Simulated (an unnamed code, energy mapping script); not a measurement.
# NaCrO2 in the alpha-NaFeO2 structure: J from the energies of magnetic orders, part 2 of 2

How strongly do the moments of NaCrO2 in the alpha-NaFeO2 structure couple under PBEsol+U (4.2 eV)? The plan is to run several orders and fit a Heisenberg model.

PBEsol with U = 4.2 eV on Cr d, ortho-atomic projectors, occupation width 0.3 eV, low accuracy preset; plane waves, U on orthogonalised atomic orbitals unless named otherwise, collinear spin, no spin–orbit coupling.

So far. Step 8 (Run 6 (compensated +−; cell C, 8 atoms)): The run ends antiferromagnetic, 3.82 meV a magnetic atom above the parallel order of its cell (energies taken at zero occupation width, not the printed F). Step 9 (Parallel start in cell D (8 atoms)): The run ends ferromagnetic. For each magnetic atom its energy differs from the parallel run of the first cell by 0.10 meV, an error that one common reference would have brought in.

**10. Order 8: compensated +−, cell D of 8 atoms**

This order reverses 0 of the 6 neighbours at 3.01 Å, 0 of the 6 neighbours at 5.21 Å and 6 of the 6 neighbours at 5.55 Å, counted for an average magnetic atom.

Input file input.yaml:

```yaml
crystal:
  lattice:
    - [1.505253381, -2.607175334, 0.0]
    - [3.010506762, 0.0, 0.0]
    - [1.505253381, -0.869058444, 10.551020876]
  atoms:
    - { symbol: Na, position: [0.0, 0.0, 0.0] }
    - { symbol: Na, position: [0.5, 0.5, 0.5] }
    - { symbol: Cr, position: [0.75, 0.75, 0.75], spin: 3.0 }
    - { symbol: Cr, position: [0.25, 0.25, 0.25], spin: -3.0 }
    - { symbol: O, position: [0.883538298, 0.883538298, 0.349385108] }
    - { symbol: O, position: [0.383538298, 0.383538298, 0.849385108] }
    - { symbol: O, position: [0.616461702, 0.616461702, 0.150614893] }
    - { symbol: O, position: [0.116461702, 0.116461702, 0.650614893] }
magnetization:
  spin_polarized: true
kpoints:
  mp_grid: { grid: [10, 10, 10] }
hamiltonian:
  xc: pbesol
  hubbard:
    sites:
      - { species: Cr, l: d, u_eff: 4.2 }
      - { site: 2, l: d, u_eff: 4.2, starting_ns: [{ spin: up, occupation_matrix: cr2_major }, { spin: down, occupation_matrix: cr2_minor }] }
      - { site: 3, l: d, u_eff: 4.2, starting_ns: [{ spin: up, occupation_matrix: cr2_minor }, { spin: down, occupation_matrix: cr2_major }] }
    projectors: ortho-atomic
    occupation_matrices:
      cr2_major:
        matrix:
          - [0.991, 0.0, 0.0, 0.0, 0.0]
          - [0.0, 0.595, 0.0, 0.0, 0.31]
          - [0.0, 0.0, 0.595, 0.31, 0.0]
          - [0.0, 0.0, 0.31, 0.747, 0.0]
          - [0.0, 0.31, 0.0, 0.0, 0.747]
      cr2_minor:
        matrix:
          - [0.074, 0.0, 0.0, 0.0, 0.0]
          - [0.0, 0.162, 0.0, 0.0, -0.07]
          - [0.0, 0.0, 0.162, -0.07, 0.0]
          - [0.0, 0.0, -0.07, 0.137, 0.0]
          - [0.0, -0.07, 0.0, 0.0, 0.137]
scf:
  occupations: { method: fermi_dirac, width: 0.3 }
output:
  eigenvalues: true
accuracy: low
```

Run with:

```sh
$ dft run input.yaml --threads 4 --pin off --max-ram 8192MiB --backend cpu --events-out ev --progress --plain --runs-dir out
```

It took 8.6 s on 4 threads of Arm Neoverse V2, shared host; peak memory 0.92 GiB; 33 s of CPU time.

The run ends antiferromagnetic, 0.10 meV a magnetic atom above the parallel order of its cell (energies taken at zero occupation width, not the printed F).

**11. Run 9 (parallel; cell E, 12 atoms)**

Input file input.yaml:

```yaml
crystal:
  lattice:
    - [-4.515760143, -2.607175334, 0.0]
    - [-4.515760143, 2.607175334, 0.0]
    - [-1.505253381, -0.869058445, -5.275510438]
  atoms:
    - { symbol: Na, position: [0.666666667, 0.666666667, 0.0] }
    - { symbol: Na, position: [0.333333333, 0.333333333, 0.0] }
    - { symbol: Na, position: [0.0, 0.0, 0.0] }
    - { symbol: Cr, position: [0.166666667, 0.666666667, 0.5], spin: 3.0 }
    - { symbol: Cr, position: [0.833333333, 0.333333333, 0.5], spin: 3.0 }
    - { symbol: Cr, position: [0.5, 0.0, 0.5], spin: 3.0 }
    - { symbol: O, position: [0.899590072, 0.666666667, 0.301229785] }
    - { symbol: O, position: [0.566256738, 0.333333333, 0.301229785] }
    - { symbol: O, position: [0.232923405, 0.0, 0.301229785] }
    - { symbol: O, position: [0.433743262, 0.666666667, 0.698770215] }
    - { symbol: O, position: [0.100409928, 0.333333333, 0.698770215] }
    - { symbol: O, position: [0.767076595, 0.0, 0.698770215] }
magnetization:
  spin_polarized: true
kpoints:
  mp_grid: { grid: [6, 6, 5] }
hamiltonian:
  xc: pbesol
  hubbard:
    sites:
      - { species: Cr, l: d, u_eff: 4.2 }
      - { site: 3, l: d, u_eff: 4.2, starting_ns: [{ spin: up, occupation_matrix: cr2_major }, { spin: down, occupation_matrix: cr2_minor }] }
      - { site: 4, l: d, u_eff: 4.2, starting_ns: [{ spin: up, occupation_matrix: cr2_major }, { spin: down, occupation_matrix: cr2_minor }] }
      - { site: 5, l: d, u_eff: 4.2, starting_ns: [{ spin: up, occupation_matrix: cr2_major }, { spin: down, occupation_matrix: cr2_minor }] }
    projectors: ortho-atomic
    occupation_matrices:
      cr2_major:
        matrix:
          - [0.991, 0.0, 0.0, 0.0, 0.0]
          - [0.0, 0.595, 0.0, 0.0, 0.31]
          - [0.0, 0.0, 0.595, 0.31, 0.0]
          - [0.0, 0.0, 0.31, 0.747, 0.0]
          - [0.0, 0.31, 0.0, 0.0, 0.747]
      cr2_minor:
        matrix:
          - [0.074, 0.0, 0.0, 0.0, 0.0]
          - [0.0, 0.162, 0.0, 0.0, -0.07]
          - [0.0, 0.0, 0.162, -0.07, 0.0]
          - [0.0, 0.0, -0.07, 0.137, 0.0]
          - [0.0, -0.07, 0.0, 0.0, 0.137]
scf:
  occupations: { method: fermi_dirac, width: 0.3 }
output:
  eigenvalues: true
accuracy: low
```

Run time: 24 s. Hardware: 4 threads; peak memory 1.1 GiB.

The run ends ferromagnetic. For each magnetic atom its energy differs from the parallel run of the first cell by 0.08 meV, an error that one common reference would have brought in.

**12. Order 10: uncompensated ++−, cell E of 12 atoms**

This order reverses 4 of the 6 neighbours at 3.01 Å, 0 of the 6 neighbours at 5.21 Å and 2.67 of the 6 neighbours at 5.55 Å, counted for an average magnetic atom.

input.yaml: that of step 11 with these lines changed.

```diff
@@ -11,3 +11,3 @@
     - { symbol: Cr, position: [0.833333333, 0.333333333, 0.5], spin: 3.0 }
-    - { symbol: Cr, position: [0.5, 0.0, 0.5], spin: 3.0 }
+    - { symbol: Cr, position: [0.5, 0.0, 0.5], spin: -3.0 }
     - { symbol: O, position: [0.899590072, 0.666666667, 0.301229785] }
@@ -29,3 +29,3 @@
       - { site: 4, l: d, u_eff: 4.2, starting_ns: [{ spin: up, occupation_matrix: cr2_major }, { spin: down, occupation_matrix: cr2_minor }] }
-      - { site: 5, l: d, u_eff: 4.2, starting_ns: [{ spin: up, occupation_matrix: cr2_major }, { spin: down, occupation_matrix: cr2_minor }] }
+      - { site: 5, l: d, u_eff: 4.2, starting_ns: [{ spin: up, occupation_matrix: cr2_minor }, { spin: down, occupation_matrix: cr2_major }] }
     projectors: ortho-atomic
```

The job ended after 20 s (4 threads; peak memory 1.1 GiB; 80 s of CPU time).

The run ends ferrimagnetic, 1.89 meV a magnetic atom above the parallel order of its cell (energies taken at zero occupation width, not the printed F).

**13. The fit**

Each energy difference is a sum of couplings weighted by the pairs that the order reverses. A few near shells are fitted to the differences by least squares. Energies are those extrapolated to zero occupation width, not the free energies F.

Energies from the parallel order of the same cell:

| order | atoms | energy (meV a magnetic atom) | moments (μB) | moments kept as typed | opposed neighbours at 3.01, 5.21, 5.55 Å |
| --- | --- | --- | --- | --- | --- |
| parallel in cell A | 8 | 0.00 | 2.54 | yes | 0, 0, 0 |
| compensated +− in cell A | 8 | 4.15 | 2.50 | yes | 4, 4, 4 |
| parallel in cell B | 12 | 0.00 | 2.54 | yes | 0, 0, 0 |
| uncompensated ++− in cell B | 12 | 1.75 | 2.50 to 2.52 | yes | 2.67, 4, 2.67 |
| parallel in cell C | 8 | 0.00 | 2.54 | yes | 0, 0, 0 |
| compensated +− in cell C | 8 | 3.82 | 2.50 | yes | 4, 4, 2 |
| parallel in cell D | 8 | 0.00 | 2.54 | yes | 0, 0, 0 |
| compensated +− in cell D | 8 | 0.10 | 2.54 | yes | 0, 0, 6 |
| parallel in cell E | 12 | 0.00 | 2.54 | yes | 0, 0, 0 |
| uncompensated ++− in cell E | 12 | 1.89 | 2.49 to 2.51 | yes | 4, 0, 2.67 |

Fitted to E = −Σ J e·e over ordered pairs of unit vectors (J > 0 favours parallel moments):

```
 pair  distance (Å)  neighbours  J (meV)
Cr–Cr          3.01           6    0.430
Cr–Cr          5.21           6   0.0582
Cr–Cr          5.55           6   0.0125
Cr–Cr          6.02           6   -0.202
```

A numerical setting here is looser than careful runs use (occupation width 0.3 eV and low accuracy preset); how much that matters here was not tested apart from the other changes.

[Logs and program files are shortened in this print: banners, set-up blocks, solver, clock and traceback lines can be left out without a mark of their own.]

[Logs are printed without paths, hosts, clocks, repeated set-up lines and the standing remarks that a program may print on its own settings, such as how far it seeks lower states.]

[Hosts, paths, dates, database ids (printed as entryN), source tags and the programs' standing remarks are cut or masked in the printed files.]

[Where a cell is said to come from a database of computed structures, the database is the Materials Project.]
